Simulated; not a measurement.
# Dielectric response of Li2O (111) films

Wanted: ε of antifluorite Li2O (111) by finite fields on slabs, and the band edges against the vacuum where run.

Main program and level: unnamed code; plane-wave DFT, PBE, built-in PAW, in the first sound run; inputs show where later runs differ.

## Step 1: The starting structure

The cell holds 6 atoms: 4 Li and 2 O. Cell: a = 3.267 Å, b = 3.267 Å, c = 22.001 Å, α = 90.0°, β = 90.0°, γ = 120.0°. It derives from Li2O (antifluorite Li2O). Vacuum lies along c.

## Step 2: Relaxation, 6 atoms, units 2

The structure is relaxed first, because levels and dipoles at a surface follow the positions of the outer atoms.

The input, input.yaml:

```yaml
crystal:
  lattice:
    - [3.26683333, 0.0, 0.0]
    - [-1.63341666, 2.82916065, 0.0]
    - [0.0, 0.0, 22.0010373655]
  atoms:
    - { symbol: Li, position: [0.66666667, 0.33333333, 0.4090716201] }
    - { symbol: O, position: [0.33333333, 0.66666667, 0.4393810801] }
    - { symbol: Li, position: [0.0, 0.0, 0.46969054] }
    - { symbol: Li, position: [0.33333333, 0.66666667, 0.53030946] }
    - { symbol: O, position: [0.0, 0.0, 0.5606189199] }
    - { symbol: Li, position: [0.66666667, 0.33333333, 0.5909283799] }
kpoints:
  mp_grid: { grid: [12, 12, 1] }
hamiltonian:
  xc: pbe
scf:
  occupations: { method: fixed }
  convergence: { dr2_threshold: 1.0e-09 }
efield:
  axis: 3
  dipole_correction: true
  ramp_position: 0.97
  ramp_width: 0.06
relax:
  f_tol: 0.003
  max_steps: 100
output:
  eigenvalues: true
  write_potential: true
  write_density: true
  volumetric_format: npy
```

On the command line:

```
$ dft run input.yaml --threads 4 --pin off --max-ram 8192MiB --backend cpu --events-out ev --progress --plain --runs-dir out
```

Numbers of over 12 decimals in the logs are rounded to 6 here.

What it wrote:

```text
Engine: dft, aarch64-unknown-linux-gnu
Pseudopotentials: kind: paw
Pseudopotential: Li, paw, valence charge 3, recommended cutoff 420 eV (normal), Li.paw
Pseudopotential: O, paw, valence charge 6, recommended cutoff 420 eV (normal), O.paw
Functional definition: PBE
  parameter kappa = 0.804
  parameter beta = 0.066725
  exchange = pbe_x(kappa = kappa, mu = beta*pi^2/3)
  correlation = pbe_c(beta = beta)
Crystal: 6 atoms, lattice volume = 203.342 Å³
Basis set: ecut = 420 eV, 4069 PW (Γ), exchange–correlation on 48×48×300 points (8 copies of the dense FFT grid, shifted against one another)
Bands: 18, of which v1, the nominal top of the filled ones, is band 12 counted from 1 (11 counted from 0)
Symmetry: 6 space group operations
k-points: 19 of 144 (time reversal used)
Non-local potential: Li, projectors of the file, l = 0: 3, l = 1: 2, l = 2: 1
Non-local potential: O, projectors of the file, l = 0: 2, l = 1: 2, l = 2: 1
PAW form: soft (Blöchl's): semilocal exchange-correlation on the pseudo side does not see the compensation charge
PAW one-centre angular grid: Li, 110 points (default); XC on 64 Gauss nodes
PAW one-centre angular grid: O, 110 points (default); XC on 64 Gauss nodes
Initial density: superposition of atomic densities (neutral atoms: chi_scale 0, normalization atom), corrected by the library's trained network
Initial wavefunctions: pseudopotential atomic-orbital guess
Functional: x = pbe(κ = 0.804, μ = 0.219515), c = pbe(β = 0.066725)
SCF iter   1: F=—  HF=-1959.095779 eV  |F-HF|=—  |Δ(HF+E_count)|=         —  Δρ=1.05e-3  dr2=1.58e-3  ethr=1.77e-3  p=0.000 e·Å  D=5.00e-14 V/Å  ΔV_dip=-0.00 eV  dr2_dipole=2.59e-9  V_vac-E_F(+/−)=3.84/3.84 eV  ⟨swp⟩=4.3  Hψ=1463  notcnv=0  defer=70
efield: sawtooth ramp at fractional position 0.9700 (set: `efield.ramp_position`, or a place that a band, a saddle search or an elastic batch's reference lends), width 0.0600; the density the first Hamiltonian is built on has a dipole p = 0.000 e·Å; the dipole correction subtracts the counter field D = 5.00e-14 V/Å, which shifts the + side's vacuum level by -0.00 eV against the − side's; the planar-averaged density in the ramp window peaks in size at 9.3e-6 e/Å³
preconditioner: auto → none  [insulator: Δε(μ)=2.559 eV  Ē_g=10.614 eV  n_scr=12 (ndim 8)  ℏωp=10.4 eV  f_vac=0.696  ε∞_Penn≈2.0]
SCF iter   2: F=—  HF=-1959.097641 eV  |F-HF|=—  |Δ(HF+E_count)|=   1.86e-3  Δρ=7.41e-4  dr2=7.70e-4  ethr=6.60e-6  p=-0.000 e·Å  D=-3.40e-5 V/Å  ΔV_dip=0.00 eV  dr2_dipole=6.65e-9  V_vac-E_F(+/−)=3.74/3.74 eV  ⟨swp⟩=3.3  Hψ=739  notcnv=0  defer=76  κ⁻¹=1.0e0(r=1)
density mixer auto → broyden: gapped, with few screened modes (density of states about μ 0.03 of a free-electron gas's, 12 screened modes)
SCF iter   3: F=—  HF=-1959.097876 eV  |F-HF|=—  |Δ(HF+E_count)|=   2.35e-4  Δρ=3.06e-4  dr2=1.36e-4  ethr=3.21e-6  p=0.000 e·Å  D=2.69e-6 V/Å  ΔV_dip=-0.00 eV  dr2_dipole=2.71e-11  V_vac-E_F(+/−)=3.74/3.74 eV  ⟨swp⟩=2.3  Hψ=499  notcnv=0  defer=75  κ⁻¹=7.0e-2(r=2)
SCF iter   4: F=—  HF=-1959.098067 eV  |F-HF|=—  |Δ(HF+E_count)|=   1.91e-4  Δρ=5.12e-5  dr2=9.97e-6  ethr=5.68e-7  p=0.000 e·Å  D=9.50e-6 V/Å  ΔV_dip=-0.00 eV  dr2_dipole=5.29e-10  V_vac-E_F(+/−)=3.68/3.68 eV  ⟨swp⟩=2.3  Hψ=473  notcnv=0  defer=75  κ⁻¹=1.6e-2(r=3)
SCF iter   5: F=—  HF=-1959.098080 eV  |F-HF|=—  |Δ(HF+E_count)|=   1.23e-5  Δρ=2.80e-5  dr2=1.05e-6  ethr=4.15e-8  p=-0.000 e·Å  D=-1.96e-6 V/Å  ΔV_dip=0.00 eV  dr2_dipole=2.01e-11  V_vac-E_F(+/−)=3.68/3.68 eV  ⟨swp⟩=2.0  Hψ=465  notcnv=0  defer=76  κ⁻¹=5.0e-4(r=4)
SCF iter   6: F=—  HF=-1959.098051 eV  |F-HF|=—  |Δ(HF+E_count)|=   2.88e-5  Δρ=9.57e-6  dr2=1.52e-7  ethr=4.37e-9  p=0.000 e·Å  D=3.44e-6 V/Å  ΔV_dip=-0.00 eV  dr2_dipole=6.69e-11  V_vac-E_F(+/−)=3.68/3.68 eV  ⟨swp⟩=2.0  Hψ=494  notcnv=0  defer=75  κ⁻¹=1.1e-5(r=5)
SCF iter   7: F=—  HF=-1959.098051 eV  |F-HF|=—  |Δ(HF+E_count)|=   1.50e-8  Δρ=3.01e-6  dr2=1.35e-8  ethr=6.34e-10  p=-0.000 e·Å  D=-4.36e-6 V/Å  ΔV_dip=0.00 eV  dr2_dipole=1.10e-10  V_vac-E_F(+/−)=3.68/3.68 eV  ⟨swp⟩=2.0  Hψ=467  notcnv=0  defer=75  κ⁻¹=2.9e-6(r=6)
SCF iter   8: F=—  HF=-1959.098051 eV  |F-HF|=—  |Δ(HF+E_count)|=   3.26e-8  Δρ=8.91e-7  dr2=1.51e-9  ethr=5.64e-11  p=0.000 e·Å  D=2.89e-6 V/Å  ΔV_dip=-0.00 eV  dr2_dipole=4.88e-11  V_vac-E_F(+/−)=3.68/3.68 eV  ⟨swp⟩=2.0  Hψ=429  notcnv=0  defer=73  κ⁻¹=6.6e-7(r=7)
iter 9 did not close the SCF: its close was put off until two iterations running show no level that it waits for move by more than its bar (scf_convergence_deferred on its scf_iter line)
SCF iter   9: F=-1959.098051 eV  HF=-1959.098051 eV  |F-HF|=3.61e-10  |Δ(HF+E_count)|=   2.18e-9  Δρ=1.97e-7  dr2=4.79e-11  ethr=4.17e-12  p=0.000 e·Å  D=6.40e-8 V/Å  ΔV_dip=-0.00 eV  dr2_dipole=1.30e-14  V_vac-E_F(+/−)=3.68/3.68 eV  ⟨swp⟩=15.1  Hψ=2443  notcnv=0  κ⁻¹=2.7e-8(r=8)
iter 10 did not close the SCF: its close was put off until two iterations running show no level that it waits for move by more than its bar (scf_convergence_deferred on its scf_iter line)
SCF iter  10: F=-1959.098051 eV  HF=-1959.098051 eV  |F-HF|=3.07e-11  |Δ(HF+E_count)|=  3.44e-10  Δρ=1.05e-7  dr2=1.62e-11  ethr=1.00e-12  p=-0.000 e·Å  D=-3.18e-7 V/Å  ΔV_dip=0.00 eV  dr2_dipole=5.41e-13  V_vac-E_F(+/−)=3.68/3.68 eV  ⟨swp⟩=5.3  Hψ=1728  notcnv=0  κ⁻¹=5.3e-8(r=8)
SCF iter  11: F=-1959.098051 eV  HF=-1959.098051 eV  |F-HF|=8.41e-12  |Δ(HF+E_count)|=  4.98e-11  Δρ=1.12e-8  dr2=1.48e-13  ethr=1.00e-12  p=0.000 e·Å  D=6.01e-9 V/Å  ΔV_dip=-0.00 eV  dr2_dipole=1.55e-16  V_vac-E_F(+/−)=3.68/3.68 eV  ⟨swp⟩=5.5  Hψ=1616  notcnv=0
SCF 1 converged in 11 iterations: F = -1959.098051 eV  dr2 = 1.48e-13
  greatest PAW one-centre occupation: 1.000 electrons in one spin orbital (limit 2), on the Li atom at site 3 (counted from 0), in its partial waves of l = 0
relax step   1: F+E_penalty+E_count = -1959.09805107 eV  Δ(F+E_penalty+E_count) = +0.000e0 eV  max|allowed force component| = 2.500e-1 eV/Å  Δτ_max = 0.0000 Å  (11 SCF iters, accepted)
Initial density: handed on by an earlier stage of this run
Initial wavefunctions: those handed on with the density
iter 1 solved again at ethr=6.33e-6 eV; its pass at ethr=3.10e-3 eV (dr2=1.52e-3 eV) is discarded
SCF iter   1: F=—  HF=-1959.107727 eV  |F-HF|=—  |Δ(HF+E_count)|=         —  Δρ=5.44e-4  dr2=1.44e-3  ethr=6.33e-6  p=0.000 e·Å  D=6.01e-9 V/Å  ΔV_dip=-0.00 eV  dr2_dipole=5.66e-15  V_vac-E_F(+/−)=3.74/3.74 eV  ⟨swp⟩=2.2  Hψ=1289  notcnv=0  defer=76
[...]
SCF iter   6: F=—  HF=-1959.108771 eV  |F-HF|=—  |Δ(HF+E_count)|=   8.47e-9  Δρ=7.25e-7  dr2=1.82e-9  ethr=9.70e-11  p=-0.000 e·Å  D=-3.29e-8 V/Å  ΔV_dip=0.00 eV  dr2_dipole=1.00e-17  V_vac-E_F(+/−)=3.94/3.94 eV  ⟨swp⟩=2.0  Hψ=460  notcnv=0  defer=36  κ⁻¹=3.6e-7(r=5)
SCF iter   7: F=-1959.108771 eV  HF=-1959.108771 eV  |F-HF|=1.27e-11  |Δ(HF+E_count)|=  4.06e-10  Δρ=1.85e-7  dr2=8.69e-11  ethr=4.17e-12  p=-0.000 e·Å  D=-3.52e-8 V/Å  ΔV_dip=0.00 eV  dr2_dipole=4.12e-19  V_vac-E_F(+/−)=3.94/3.94 eV  ⟨swp⟩=13.2  Hψ=2052  notcnv=0
SCF 3 converged in 7 iterations: F = -1959.108771 eV  dr2 = 8.69e-11
relax step   3: F+E_penalty+E_count = -1959.10877079 eV  Δ(F+E_penalty+E_count) = -1.367e-3 eV  max|allowed force component| = 2.452e-2 eV/Å  Δτ_max = 0.0134 Å  (7 SCF iters, accepted)
[...]
relax step   4: F+E_penalty+E_count = -1959.10888181 eV  Δ(F+E_penalty+E_count) = -1.110e-4 eV  max|allowed force component| = 7.415e-3 eV/Å  Δτ_max = 0.0033 Å  (8 SCF iters, accepted)
SCF iter   1: F=—  HF=-1959.108941 eV  |F-HF|=—  |Δ(HF+E_count)|=         —  Δρ=7.40e-5  dr2=3.73e-5  ethr=1.13e-6  p=0.000 e·Å  D=5.48e-8 V/Å  ΔV_dip=-0.00 eV  dr2_dipole=3.90e-14  V_vac-E_F(+/−)=3.94/3.94 eV  ⟨swp⟩=2.0  Hψ=799  notcnv=0  defer=63
efield: sawtooth ramp at fractional position 0.9700 (set: `efield.ramp_position`, or a place that a band, a saddle search or an elastic batch's reference lends), width 0.0600; the density the first Hamiltonian is built on has a dipole p = 0.000 e·Å; the dipole correction subtracts the counter field D = 5.48e-8 V/Å, which shifts the + side's vacuum level by -0.00 eV against the − side's; the planar-averaged density in the ramp window peaks in size at 2.2e-6 e/Å³
preconditioner: auto → none  [insulator: Δε(μ)=2.880 eV  Ē_g=10.919 eV  n_scr=12 (ndim 8)  ℏωp=10.4 eV  f_vac=0.697  ε∞_Penn≈1.9]
SCF iter   2: F=—  HF=-1959.108926 eV  |F-HF|=—  |Δ(HF+E_count)|=   1.50e-5  Δρ=2.52e-5  dr2=5.16e-6  ethr=1.56e-7  p=-0.000 e·Å  D=-7.69e-8 V/Å  ΔV_dip=0.00 eV  dr2_dipole=1.78e-14  V_vac-E_F(+/−)=3.95/3.95 eV  ⟨swp⟩=2.0  Hψ=608  notcnv=0  defer=27  κ⁻¹=1.0e0(r=1)
density mixer auto → broyden: gapped, with few screened modes (density of states about μ 0.02 of a free-electron gas's, 12 screened modes)
SCF iter   3: F=—  HF=-1959.108925 eV  |F-HF|=—  |Δ(HF+E_count)|=   1.05e-6  Δρ=1.75e-5  dr2=5.17e-7  ethr=2.15e-8  p=-0.000 e·Å  D=-9.47e-9 V/Å  ΔV_dip=0.00 eV  dr2_dipole=9.03e-15  V_vac-E_F(+/−)=3.94/3.94 eV  ⟨swp⟩=2.0  Hψ=429  notcnv=0  defer=27  κ⁻¹=2.5e-2(r=2)
SCF iter   4: F=—  HF=-1959.108895 eV  |F-HF|=—  |Δ(HF+E_count)|=   3.04e-5  Δρ=6.96e-6  dr2=8.80e-8  ethr=2.15e-9  p=-0.000 e·Å  D=-5.77e-8 V/Å  ΔV_dip=0.00 eV  dr2_dipole=9.88e-16  V_vac-E_F(+/−)=3.94/3.94 eV  ⟨swp⟩=2.0  Hψ=463  notcnv=0  defer=27  κ⁻¹=3.1e-3(r=3)
SCF iter   5: F=—  HF=-1959.108894 eV  |F-HF|=—  |Δ(HF+E_count)|=   5.59e-9  Δρ=1.60e-6  dr2=2.19e-9  ethr=3.67e-10  p=-0.000 e·Å  D=-4.63e-8 V/Å  ΔV_dip=0.00 eV  dr2_dipole=1.38e-15  V_vac-E_F(+/−)=3.94/3.94 eV  ⟨swp⟩=2.0  Hψ=420  notcnv=0  defer=27  κ⁻¹=4.5e-5(r=4)
iter 6 did not close the SCF: its close was put off until two iterations running show no level that it waits for move by more than its bar (scf_convergence_deferred on its scf_iter line)
SCF iter   6: F=-1959.108894 eV  HF=-1959.108894 eV  |F-HF|=1.66e-11  |Δ(HF+E_count)|=  8.50e-10  Δρ=2.64e-7  dr2=9.08e-11  ethr=4.17e-12  p=-0.000 e·Å  D=-2.19e-9 V/Å  ΔV_dip=0.00 eV  dr2_dipole=8.44e-15  V_vac-E_F(+/−)=3.94/3.94 eV  ⟨swp⟩=10.6  Hψ=1990  notcnv=0  κ⁻¹=2.2e-7(r=5)
iter 7 did not close the SCF: its close was put off until two iterations running show no level that it waits for move by more than its bar (scf_convergence_deferred on its scf_iter line)
SCF iter   7: F=-1959.108894 eV  HF=-1959.108894 eV  |F-HF|=7.66e-11  |Δ(HF+E_count)|=  5.12e-11  Δρ=2.08e-7  dr2=9.09e-11  ethr=1.00e-12  p=-0.000 e·Å  D=-1.35e-7 V/Å  ΔV_dip=0.00 eV  dr2_dipole=4.85e-14  V_vac-E_F(+/−)=3.94/3.94 eV  ⟨swp⟩=5.1  Hψ=1744  notcnv=0  κ⁻¹=5.9e-8(r=6)
SCF iter   8: F=-1959.108894 eV  HF=-1959.108894 eV  |F-HF|=1.21e-11  |Δ(HF+E_count)|=  3.27e-11  Δρ=1.53e-8  dr2=3.77e-13  ethr=1.00e-12  p=-0.000 e·Å  D=-7.23e-9 V/Å  ΔV_dip=0.00 eV  dr2_dipole=6.81e-15  V_vac-E_F(+/−)=3.94/3.94 eV  ⟨swp⟩=5.3  Hψ=1653  notcnv=0
SCF 5 converged in 8 iterations: F = -1959.108894 eV  dr2 = 3.77e-13
relax step   5: F+E_penalty+E_count = -1959.10889450 eV  Δ(F+E_penalty+E_count) = -1.269e-5 eV  max|allowed force component| = 4.362e-4 eV/Å  Δτ_max = 0.0014 Å  (8 SCF iters, accepted)
WARN: The output density's exchange-correlation potential varies sharply where the density is thin. Do not read a vacuum level from v_tot or v_xc, or from such a field of the output density. On a cell that repeats whose density bears no net charge and no dipole along the vacuum's axis use v_es (v_loc + v_h of the components); under efield.dipole_correction with no amplitude use v_es + v_field, which holds any externa [...]
SCF converged after 8 iterations
Stability not checked: this state was not tested for a lower state beside it, because the mixer in use, unlike msr1, does not test its closes by its own steps (another_mixer; see scf.mixing.algorithm and scf.lower_state_search)
Free energy (F): -1959.108894 eV
Harris-Foulkes:  -1959.108894 eV  (|F-HF|=1.21e-11)
Internal energy: -1959.108894 eV  (E = F + TS)
E sigma→0 (E₀):  -1959.108894 eV
Fermi energy:    -2.272913 eV
Dipole field:    D = -0.000000 V/Å  (p = -0.000000 e·Å, saw-weighted, corrected)
Work function:   Φ+ = 3.9411 eV   Φ− = 3.9411 eV
Levels:          The Fermi level and band energies are counted from a zero that moves with the ramp; work functions are not
--- Per-component energies (eV) ---
  E_band       = -471.713805
  E_kinetic    = 441.987376
  E_local      = -13486.744918  (includes V_loc(G=0)·N_el)
  E_nonlocal   = -36.451838
  E_hartree    = 6489.653197
  E_xc         = -193.890898
  E_vxc        = -247.999860  (∫ρ·V_xc dr)
  E_paw        = -400.083487  (= ΣΔE_a)
  E_vpaw       = -121.816087  (= ΣTr[D̂ρ^β])
  E_aug_tail   = 0.005123  (compensation charges beyond the density's cutoff)
  E_efield     = 0.000000  (sawtooth field / dipole correction)
  E_vefield    = 0.000000  (∫n·V_field dr)
  E_ewald      = 5226.416551
  E_smearing   = -0.000000  (= −TS)
  E_closure    = 0.000000  (closes the sum)
  Σ components = -1959.108894   (vs F -1959.108894, Δ=0.00e0)
--- Forces (eV/Å), atoms counted from 1 ---
  atom   1  Li     0.00000000     0.00000000     0.00032547
  atom   2  O      0.00000000     0.00000000     0.00000889
  atom   3  Li    -0.00000000    -0.00000000    -0.00043597
  atom   4  Li     0.00000000     0.00000000     0.00043620
  atom   5  O     -0.00000000    -0.00000000    -0.00000916
  atom   6  Li    -0.00000000    -0.00000000    -0.00032523
  max |Σ_I F_I| component: 2.06e-7 eV/Å
--- Band table (eV; the first three rows and the last of 19) ---
  k-point 0: bands = [... 8 lower, -2.4898, -2.4898, -2.2729, -2.2729, 0.6112, 0.8550, 1.7978, 2.4228, ... 2 higher]
  k-point 1: bands = [... 8 lower, -2.5971, -2.5580, -2.4230, -2.3110, 0.7446, 0.9604, 1.9293, 2.5426, ... 2 higher]
  k-point 2: bands = [... 8 lower, -2.7882, -2.7306, -2.7286, -2.4197, 1.1295, 1.2769, 2.3211, 2.9013, ... 2 higher]
  k-point 18: bands = [... 8 lower, -3.9127, -3.3969, -2.9422, -2.9422, 4.8310, 5.6597, 5.6597, 6.0882, ... 2 higher]
--- Relaxed structure (5 steps of the walk, 5 accepted, 0 SCFs on fresh bases) ---
  F+E_penalty+E_count = -1959.10889450 eV   max|allowed force component| = 4.362e-4 eV/Å
  atoms:
    - { symbol: Li, position: [0.666667, 0.333333, 0.410695] }
    - { symbol: O, position: [0.333333, 0.666667, 0.438826] }
    - { symbol: Li, position: [0, 0, 0.469498] }
    - { symbol: Li, position: [0.333333, 0.666667, 0.530502] }
    - { symbol: O, position: [-1.598454448551563e-19, 0, 0.561174] }
    - { symbol: Li, position: [0.666667, 0.333333, 0.589305] }
```

It took 11 s on 4 threads of Arm Neoverse V1, shared host; peak memory 0.46 GiB; 43 s of CPU time.

The steps of the relaxation:

| step | energy less that of the first step (eV) | largest force component (eV/Å) |
| --- | --- | --- |
| 1 | 0.0000 | 0.2500 |
| 2 | -0.0094 | 0.0746 |
| 3 | -0.0107 | 0.0245 |
| 4 | -0.0108 | 0.0074 |
| 5 | -0.0108 | 0.0004 |

Forces are held to the 6 operations that the run works with; a distortion that breaks them can't arise in this run.

The atoms that moved most (Å):

| atom | dx | dy | dz | length |
| --- | --- | --- | --- | --- |
| Li6 | 0.000 | 0.000 | -0.036 | 0.036 |
| Li1 | 0.000 | 0.000 | 0.036 | 0.036 |
| O5 | 0.000 | 0.000 | 0.012 | 0.012 |
| O2 | 0.000 | 0.000 | -0.012 | 0.012 |

The relaxed structure:

```xyz
6
Lattice="3.2668 0.0000 0.0000 -1.6334 2.8292 0.0000 0.0000 0.0000 22.0010" Properties=species:S:1:pos:R:3
Li    1.6334    0.9431    9.0357
O     0.0000    1.8861    9.6546
Li    0.0000    0.0000   10.3295
Li    0.0000    1.8861   11.6716
O     0.0000    0.0000   12.3464
Li    1.6334    0.9431   12.9653
```

Numbers from this step:

| Property | Result |
| --- | --- |
| gap on the k-mesh | 2.884 eV |
| dipole along the normal | -1.32e-7 e·Å |
| ionisation energy, upper face | 3.941 eV |
| electron affinity, upper face | 1.057 eV |

Running mean over 2.667 Å of the planar mean; the ramp of the sawtooth is left out. Table of electron's electrostatic potential energy less the highest filled level by z:

| z (Å) | electron's electrostatic potential energy less the highest filled level (eV) |
| --- | --- |
| 3 | 3.94 |
| 4 | 3.94 |
| 5 | 3.94 |
| 6 | 3.93 |
| 7 | 3.78 |
| 8 | 2.20 |
| 9 | -0.650 |
| 10 | -1.59 |
| 11 | -1.59 |
| 12 | -1.59 |
| 13 | -0.652 |
| 14 | 2.20 |
| 15 | 3.78 |
| 16 | 3.93 |
| 17 | 3.94 |
| 18 | 3.94 |
| 19 | 3.94 |

The relaxation took 5 steps and lowered the energy by 0.011 eV; the largest force on the free atoms ends at 4.4e-4 eV/Å.

The gap is 2.88 eV, with the valence edge 3.94 eV and the conduction edge 1.06 eV under the upper vacuum level.

## Step 3: Single point, 6 atoms, units 2, field 0.1 V/Å

A sawtooth potential applies the field, turning back in the middle of the vacuum. With the dipole correction the typed value is the field outside the slab. The induced dipole is small, so the SCF threshold is tight.

The input, input.yaml:

```yaml
crystal:
  lattice:
    - [3.2668333279, -2.9e-09, 0.0]
    - [-1.6334166614, 2.8291606533, 0.0]
    - [0.0, 0.0, 22.0010373655]
  atoms:
    - { symbol: Li, position: [0.6666666667, 0.3333333333, 0.4106945973] }
    - { symbol: O, position: [0.3333333333, 0.6666666667, 0.4388256574] }
    - { symbol: Li, position: [0.0, 0.0, 0.469498444] }
    - { symbol: Li, position: [0.3333333333, 0.6666666667, 0.530501556] }
    - { symbol: O, position: [0.0, 0.0, 0.5611743453] }
    - { symbol: Li, position: [0.6666666667, 0.3333333333, 0.5893054] }
kpoints:
  mp_grid: { grid: [12, 12, 1] }
hamiltonian:
  xc: pbe
scf:
  occupations: { method: fixed }
  convergence: { dr2_threshold: 1.0e-10 }
efield:
  axis: 3
  dipole_correction: true
  ramp_position: 0.97
  ramp_width: 0.06
  amplitude: 0.1
output:
  write_potential: true
  write_density: true
  volumetric_format: npy
```

What it wrote:

```text
[...]
Crystal: 6 atoms, lattice volume = 203.342 Å³
Basis set: ecut = 420 eV, 4069 PW (Γ)
Bands: 18, of which v1, the nominal top of the filled ones, is band 12 counted from 1 (11 counted from 0)
Symmetry: 6 space group operations
k-points: 19 of 144 (time reversal used)
[...]
SCF iter   1: F=—  HF=-1965.707511 eV  |F-HF|=—  |Δ(HF+E_count)|=         —  Δρ=7.79e-2  dr2=1.86e1  ethr=3.10e-3  p=0.036 e·Å  D=3.24e-2 V/Å  ΔV_dip=-0.71 eV  dr2_dipole=5.43e-4  V_vac-E_F(+/−)=16.54/15.26 eV  ⟨swp⟩=5.5  Hψ=1721  notcnv=0  defer=71
[...]
SCF iter  12: F=-1959.110178 eV  HF=-1959.110178 eV  |F-HF|=2.96e-12  |Δ(HF+E_count)|=  8.20e-10  Δρ=2.60e-7  dr2=7.43e-11  ethr=1.00e-12  p=0.024 e·Å  D=2.17e-2 V/Å  ΔV_dip=-0.48 eV  dr2_dipole=3.15e-13  V_vac-E_F(+/−)=4.67/3.15 eV  ⟨swp⟩=11.6  Hψ=2136  notcnv=0
SCF 1 converged in 12 iterations: F = -1959.110178 eV  dr2 = 7.43e-11
[...]
SCF converged after 12 iterations
[...]
Free energy (F): -1959.110178 eV
[...]
Internal energy: -1959.110178 eV  (E = F + TS)
E sigma→0 (E₀):  -1959.110178 eV
Fermi energy:    -2.267226 eV
Dipole field:    D = 0.021651 V/Å  (p = 0.024330 e·Å, saw-weighted, corrected)
Work function:   not extracted (applied field tilts the vacuum); planar V_es + V_field profile in the machine report
[...]
--- Band table (eV; the first three rows and the last of 19) ---
  k-point 0: bands = [... 8 lower, -2.4985, -2.4985, -2.2672, -2.2672, 0.4804, 0.9585, 1.5448, 2.5940, ... 2 higher]
  k-point 1: bands = [... 8 lower, -2.6062, -2.5659, -2.4165, -2.3062, 0.6068, 1.0722, 1.6730, 2.7152, ... 2 higher]
  k-point 2: bands = [... 8 lower, -2.7928, -2.7372, -2.7228, -2.4161, 0.9733, 1.4097, 2.0559, 3.0775, ... 2 higher]
  k-point 18: bands = [... 8 lower, -3.8749, -3.3970, -2.9830, -2.9044, 4.8261, 5.5506, 5.7572, 6.0428, ... 2 higher]
```

Elapsed: 2.8 s, on 4 threads; peak memory 0.42 GiB; 10 s of CPU time.

Numbers from this step:

| Quantity | Value |
| --- | --- |
| gap on the k-mesh | 2.748 eV |
| dipole along the normal | 0.02433 e·Å |

The dipole is 0.0243 e·Å, and the gap on the mesh 2.748 eV.

(Continued in part 2 of 4.)

[Logs are printed without paths, hosts, clocks, repeated set-up lines and the standing remarks that a program may print on its own settings, such as how far it seeks lower states.]

[Hosts, paths, dates, database ids (printed as entryN), source tags and the programs' standing remarks are cut or masked in the printed files.]

[Maps of the electrostatic potential energy from the program leave out the sawtooth potential of an applied field or a dipole correction, so their vacuum need not be flat; planar profiles and work functions include it.]
